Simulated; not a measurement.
# Quasiparticle gap of PtSe2/PtSe2 (1T bilayer)

Aim: the quasiparticle gap of PtSe2/PtSe2 (1T bilayer), starting from PBE.

Method: PBE, then G0W0 on it, plane waves, PAW.

Report form: the programs' logs are mostly left out.

## Step 1: The structure

The cell holds 6 atoms: 2 Pt and 4 Se. Its edges and angles: a = 3.722 Å, b = 3.722 Å, c = 39.000 Å, α = 90.0°, β = 90.0°, γ = 120.0°. Regions: layer 1 (PtSe2), 3 atoms (1 Pt and 2 Se); layer 2 (PtSe2), 3 atoms (1 Pt and 2 Se). Vacuum lies along c.

The structure was relaxed with PBE-D3(BJ). The runs that relaxed it are not among those shown. Spin-orbit coupling is left out unless a step names it. The default PAW set here is soft_2. Its files were made with PBE. The Coulomb interaction is cut off across the vacuum.

## Step 2: Bands along the symmetry lines

Levels along a band path and on the mesh show where this functional puts the band edges.

This step: DFT, PBE, plane waves, PAW.

The input, input.yaml:

```yaml
crystal:
  lattice:
    - [3.7215305215, 0.0, 0.0]
    - [-1.8607652608, 3.2229399726, 0.0]
    - [0.0, 0.0, 39.0]
  atoms:
    - { symbol: Pt, position: [0.0, 0.0, 0.4328472593] }
    - { symbol: Se, position: [0.3333333333, 0.6666666667, 0.4662618763] }
    - { symbol: Se, position: [0.6666666667, 0.3333333333, 0.3989629108] }
    - { symbol: Pt, position: [0.3333333333, 0.6666666667, 0.5671668297] }
    - { symbol: Se, position: [0.0, 0.0, 0.6010370892] }
    - { symbol: Se, position: [0.6666666667, 0.3333333333, 0.5335458039] }
  periodic: [true, true, false]
kpoints:
  mp_grid: { grid: [6, 6, 1] }
  band_path:
    path:
      - [0, 0, 0]
      - [0.5, 0, 0]
      - [0.3333333333333, 0.3333333333333, 0]
      - [0, 0, 0]
    npoints: 10
hamiltonian:
  xc: pbe
scf:
  occupations: { method: fermi_dirac, width: 0.02 }
  n_extra_bands: 6
output:
  eigenvalues: true
  write_density: true
  write_potential: true
  elf: true
  volumetric_format: npy
```

Run with:

```bash
> dft run input.yaml --threads 8 --pin off --max-ram 17510MiB --backend cpu --events-out ev --progress --plain --runs-dir out
```

It took 7.3 s on 8 threads of Arm Neoverse V2, shared host; peak memory 1.6 GiB.

This step gave:

```
filled bands                    : 50
gap                             : 0.4415 eV
valence top at                  : k = (0.067, 0.067, 0.000)
conduction bottom at            : k = (0.250, 0.000, 0.000)
least direct gap                : 1.077 eV
cell height                     : 39.00 Å
thickness between outer atoms   : 7.881 Å
ionisation potential (top face) : 4.901 eV
electron affinity (top face)    : 4.460 eV
```

Over mesh and path the gap is 0.441 eV, from k = (0.067, 0.067, 0.000) to k = (0.250, 0.000, 0.000). The least direct gap found is 1.077 eV, at k = (0.200, 0.000, 0.000). On the 6×6×1 mesh alone the same run gives 0.860 eV, so that mesh misses an edge of PBE: 0.860 − 0.441 = +0.419 eV. The program's warnings for this run: xc potential rough in thin density.

The electronic bands at the labelled points (eV, zero at the top of the highest nominally filled band):

| point | band 47 | band 48 | band 49 | band 50 | band 51 | band 52 | band 53 | band 54 |
| --- | --- | --- | --- | --- | --- | --- | --- | --- |
| Γ | -0.95 | -0.70 | -0.70 | -0.33 | 2.02 | 2.02 | 2.32 | 2.32 |
| halfway | -1.30 | -1.09 | -1.02 | -0.72 | 0.44 | 1.34 | 1.54 | 1.99 |
| M | -2.65 | -2.46 | -2.37 | -1.96 | 1.52 | 1.63 | 1.75 | 2.20 |
| halfway | -2.09 | -1.98 | -1.75 | -1.60 | 0.94 | 1.13 | 1.53 | 1.78 |
| K | -1.97 | -1.76 | -1.59 | -1.58 | 0.65 | 0.95 | 1.06 | 1.60 |
| halfway | -1.56 | -1.31 | -0.92 | -0.65 | 0.76 | 0.92 | 1.18 | 1.76 |
| Γ | -0.95 | -0.70 | -0.70 | -0.33 | 2.02 | 2.02 | 2.32 | 2.32 |

ELF in the ca plane at fractional y = 0.000, with atoms of Pt and Se within 0.2 Å of it. It is the smooth field of the valence electrons, not physical close to the nuclei.

Ten even steps from '0' (0.00) to '9' (0.81), each cell a mean:
```
00000000000000000001347887532000000001377448
00000000000000000012334665332100011111368889
00000000000000001245543333454310134432246888
00000000000000013677764224677521367753333444
00000000000000125788764223677631478864333211
00000000000000124678764224677621478863333322
00000000000000012456654333566411256643335676
00000000000000000123433554343200122222258999
00000000000000000001336776432100000001378779
00000000000000000001358888632000000001377328
```
Columns run along c (16.0 Å, from fractional 0.21 to 0.62 of the cell), rows up along a (3.7 Å). Atoms in or near the plane, at fractional coordinates: Pt at (0.43, 0.00), Se at (0.60, 0.00).

Electrostatic potential energy in the ca plane at fractional y = 0.000, with atoms of Pt and Se within 0.2 Å of it. With pseudopotentials it is smooth inside the atoms' cores, unlike the true potential.

Ten even steps from '0' (-44 eV) to '9' (0 eV), each cell a mean:
```
99999999999999999999860000389999999999964665
99999999999999999999973002689999999999985444
99999999999999999999987667889999999998888777
99999999999999999998888888888999988888888899
99999999999999999998788998878899987777778999
99999999999999999998888998888899988887788999
99999999999999999999888888888999998888888888
99999999999999999999986325789999999999986556
99999999999999999999971000589999999999974554
99999999999999999999850000389999999999864675
```
Columns run along c (16.0 Å, from fractional 0.21 to 0.62 of the cell; values clipped at the 3rd and 97th percentile), rows up along a (3.7 Å). Atoms in or near the plane, at fractional coordinates: Pt at (0.43, 0.00), Se at (0.60, 0.00).

## Step 3: One-shot GW

G0W0 replaces the xc potential by a self-energy built once from the orbitals of the start. Levels are corrected in the window of bands that the input names, at points of the mesh.

This step: G0W0 on PBE, plane waves, PAW.

input.yaml, the sections that differ from step 2:

```yaml
kpoints:
  mp_grid: { grid: [6, 6, 1] }
scf:
  occupations: { method: fixed }
  convergence: { dr2_threshold: 1.0e-10 }
gw:
  n_empty_bands: 689
  ecut_chi: 75.0
  qp_bands: [v2, c2]
  qp_kpoints: band_edges
  screening: { model: contour_deformation }
# crystal, hamiltonian: as in step 2
# output: removed
```

Wall time 11 min (8 threads); peak memory 14 GiB; 86 min of CPU time.

This step gave:

* bands summed: 739
* plane waves in the screening matrix: 721
* q-points in the mesh: 36
* G0W0 gap over the corrected points: 1.414 eV
* k of the valence top: 0, 0.1667, 0
* k of the conduction bottom: 0.3333, 0.3333, 0
* starting gap on the mesh: 0.8602 eV
* Z at the valence top: 0.7202
* Z at the conduction bottom: 0.7187
* least direct G0W0 gap over the corrected points: 1.615 eV

Over 6 of 7 irreducible mesh points the G0W0 gap is 1.414 eV, from k = (0.000, 0.167, 0.000) to k = (0.333, 0.333, 0.000). The PBE gap of this run on the mesh is 0.860 eV. The two states that bound the G0W0 gap lie that far apart at the start, so the correction of the gap is 1.414 − 0.860 = +0.554 eV.

Labels follow the order of the start: v1 is the top filled band, c1 the lowest empty one; levels that stay degenerate share a row, the window can cut a multiplet, doubted levels are not marked in this list, bands outside the window were not corrected, and the list may be a part of the corrected levels. The levels before and after the correction (eV, zero at the valence-band top of each column):

|  | conduction bottom | valence top |
| --- | --- | --- |
| Kohn-Sham | 0.86 | 0.00 |
| G0W0 | 1.41 | 0.00 |

|  | level | occupation | energy (eV) |
| --- | --- | --- | --- |
| Kohn-Sham | (0 0.167 0) v2 | 2 | -0.537 |
| Kohn-Sham | (0 0.167 0) v1 | 2 | 0.000 |
| Kohn-Sham | (0 0.167 0) c1 | 0 | 1.113 |
| Kohn-Sham | (0 0.167 0) c2 | 0 | 1.436 |
| Kohn-Sham | (0.333 0.333 0) v2 | 2 | -1.376 |
| Kohn-Sham | (0.333 0.333 0) v1 | 2 | -1.364 |
| Kohn-Sham | (0.333 0.333 0) c1 | 0 | 0.860 |
| Kohn-Sham | (0.333 0.333 0) c2 | 0 | 1.165 |
| G0W0 | (0 0.167 0) v2 | 2 | -0.618 |
| G0W0 | (0 0.167 0) v1 | 2 | 0.000 |
| G0W0 | (0 0.167 0) c1 | 0 | 1.615 |
| G0W0 | (0 0.167 0) c2 | 0 | 1.950 |
| G0W0 | (0.333 0.333 0) v2 | 2 | -1.452 |
| G0W0 | (0.333 0.333 0) v1 | 2 | -1.445 |
| G0W0 | (0.333 0.333 0) c1 | 0 | 1.414 |
| G0W0 | (0.333 0.333 0) c2 | 0 | 1.700 |

The parts of the quasiparticle energy for the two states that bound the G0W0 gap, in eV on the run's own scale (QP = start + Σx + Σc − Vxc, with Σc at the quasiparticle energy):

| edge | k | band | start | Σx | Σc | Vxc | Z | QP |
| --- | --- | --- | --- | --- | --- | --- | --- | --- |
| valence top | (0.000, 0.167, 0.000) | 50 | −5.162 | −19.077 | 1.185 | −17.748 | 0.720 | −5.306 |
| conduction bottom | (0.333, 0.333, 0.000) | 51 | −4.302 | −16.626 | −2.748 | −19.784 | 0.719 | −3.892 |

## Step 4: Spin-orbit coupling in PBE

This run has two-component orbitals with spin-orbit coupling.

This step: DFT, PBE with spin-orbit coupling, plane waves, PAW.

input.yaml, the sections that differ from step 3:

```yaml
kpoints:
  mp_grid: { grid: [6, 6, 1] }
  band_path:
    path:
      - [0.0, 0.0, 0.0]
      - [0.5, 0.0, 0.0]
      - [0.3333333333, 0.3333333333, 0.0]
      - [0.0666666667, 0.0666666667, 0.0]
      - [0.25, 0.0, 0.0]
      - [0.2, 0.0, 0.0]
    npoints: 1
scf:
  occupations: { method: fermi_dirac, width: 0.02 }
  n_extra_bands: 12
magnetization:
  noncollinear: true
  spin_orbit: true
output:
  eigenvalues: true
# crystal, hamiltonian: as in step 3
# gw: removed
```

The job ended after 36 s (8 threads; peak memory 4.9 GiB; 4.6 min of CPU time).

Numbers from this step:

```
gap                             : 0.3937 eV
valence top at                  : k = (0.067, 0.067, 0.000)
conduction bottom at            : k = (0.250, 0.000, 0.000)
least direct gap                : 0.9908 eV
cell height                     : 39.00 Å
thickness between outer atoms   : 7.881 Å
ionisation potential (top face) : 4.832 eV
electron affinity (top face)    : 4.438 eV
```

Over mesh and listed points the gap is 0.394 eV, from k = (0.067, 0.067, 0.000) to k = (0.250, 0.000, 0.000). The least direct gap found is 0.991 eV, at k = (0.200, 0.000, 0.000). On the 6×6×1 mesh alone the same run gives 0.795 eV, so that mesh misses an edge of PBE+SOC: 0.795 − 0.394 = +0.401 eV. PBE+SOC against PBE: 0.394 − 0.441 = −0.047 eV, with the same mesh, set of files (read in its fully relativistic form for the spin-orbit run) and cutoff, and both edges at the same k points. The spin-orbit run sees mesh and listed points alone, so its gap is an upper bound: the coupling can move an edge off these points, the more so as this crystal has no centre of inversion, and the change over the zone, its sign included where it is small, is not known.

## Step 5: Side by side

Each gap is the least one over the points named; times are wall times on shared hosts, not benchmarks. A G0W0 time includes the run's own self-consistent start. Runs with listed points see these and the mesh alone, so an edge that moves elsewhere is missed. Rows marked * are further runs, not shown as steps, whose inputs differ from the G0W0 step on the same start in the columns given; solver thresholds can differ too.

| level | mesh | files, cutoff | bands summed, screening | points | gap (eV) | valence top | conduction bottom | least direct gap (eV) | time |
| --- | --- | --- | --- | --- | --- | --- | --- | --- | --- |
| PBE | 6×6×1 | soft_2 PAW, 420 eV | - | mesh and path | 0.441 | (0.067, 0.067, 0.000) | (0.250, 0.000, 0.000) | 1.077 | 7.3 s |
| PBE+SOC | 6×6×1 | soft_2 PAW, 420 eV | - | mesh and listed points | 0.394 | (0.067, 0.067, 0.000) | (0.250, 0.000, 0.000) | 0.991 | 36 s |
| G0W0@PBE* | 6×6×1 | soft_2 PAW, 420 eV | 328, 41 eV | 6 of 7 irreducible mesh points | 1.353 | (0.000, 0.167, 0.000) | (0.333, 0.333, 0.000) | 1.564 | 1.7 min |
| G0W0@PBE | 6×6×1 | soft_2 PAW, 420 eV | 739, 75 eV | 6 of 7 irreducible mesh points | 1.414 | (0.000, 0.167, 0.000) | (0.333, 0.333, 0.000) | 1.615 | 11 min |

## Step 6: Results

| Quantity | Value |
| --- | --- |
| PBE gap over mesh and path | 0.441 eV, from k = (0.067, 0.067, 0.000) to k = (0.250, 0.000, 0.000) |
| G0W0@PBE gap over 6 of 7 irreducible mesh points | 1.414 eV, from k = (0.000, 0.167, 0.000) to k = (0.333, 0.333, 0.000) |
| PBE+SOC gap over mesh and listed points | 0.394 eV |
| GW settings | 6×6×1 mesh, 689 empty bands, screening to 75 eV |
| known limits | finite bands, screening cutoff and k mesh; no spin-orbit coupling in G0W0; no spin polarisation |

In words: Over 6 of 7 irreducible mesh points the G0W0 gap is 1.414 eV, from k = (0.000, 0.167, 0.000) to k = (0.333, 0.333, 0.000). The PBE gap of this run on the mesh is 0.860 eV. The two states that bound the G0W0 gap lie that far apart at the start, so the correction of the gap is 1.414 − 0.860 = +0.554 eV. The valence state moves by −5.306 − (−5.162) = −0.144 eV and the conduction state by −3.892 − (−4.302) = +0.410 eV, on the run's own scale; with 328 bands the edge states move by +0.168 and +0.660 eV, so the split between the edges depends on the bands and cutoff. Over mesh and path, PBE puts the valence top at k = (0.067, 0.067, 0.000) and conduction bottom at k = (0.250, 0.000, 0.000), where no G0W0 correction was computed. The G0W0 gap over the whole zone is therefore not known from this run; at its settings it can only be equal to or under the 1.414 eV found, and no correction is carried over from another point. For the start itself the gap is 0.441 eV over mesh and path and 0.860 eV on the mesh of the G0W0 run. From 328 bands and 41 eV to 739 bands and 75 eV the gap moves by 1.414 − 1.353 = +0.061 eV; bands and screening cutoff rise together, so their parts are not told apart. Two runs can't test a law of convergence, so the limit is not known. PBE+SOC against PBE: 0.394 − 0.441 = −0.047 eV, with the same mesh, set of files (read in its fully relativistic form for the spin-orbit run) and cutoff, and both edges at the same k points. The spin-orbit run sees mesh and listed points alone, so its gap is an upper bound: the coupling can move an edge off these points, the more so as this crystal has no centre of inversion, and the change over the zone, its sign included where it is small, is not known. What spin-orbit coupling does to the G0W0 levels was not computed, so no sum with the G0W0 gap is formed. The G0W0 runs are scalar-relativistic. The runs have no spin polarisation, and the cell holds Pt; whether a magnetic state lies lower is not shown here. Where d states form a band edge, one-shot GW is known to depend on its start; the orbital character of the edges was not analysed here. No pair of G0W0 runs that differ in the mesh alone is shown (6×6×1 is a supercell whose nearest images lie 22 Å apart), so the error from the mesh is not known here. G0W0 is shown with one set of atomic data (soft_2 PAW), so the error from the files is not known here.

[Paths, hosts, dates, memory and timing lines, banners, echoed tables and standing remarks are left out of the program output.]

[Logs are printed without paths, hosts, clocks, repeated set-up lines and the standing remarks that a program may print on its own settings, such as how far it seeks lower states.]

[Runs of the session that timed out or met a known fault of the program may be left out.]

[Cells called generated may have been cut or substituted from an entry of the Crystallography Open Database or the Materials Project.]

[Hosts, paths, dates, database ids (printed as entryN), source tags and the programs' standing remarks are cut or masked in the printed files.]
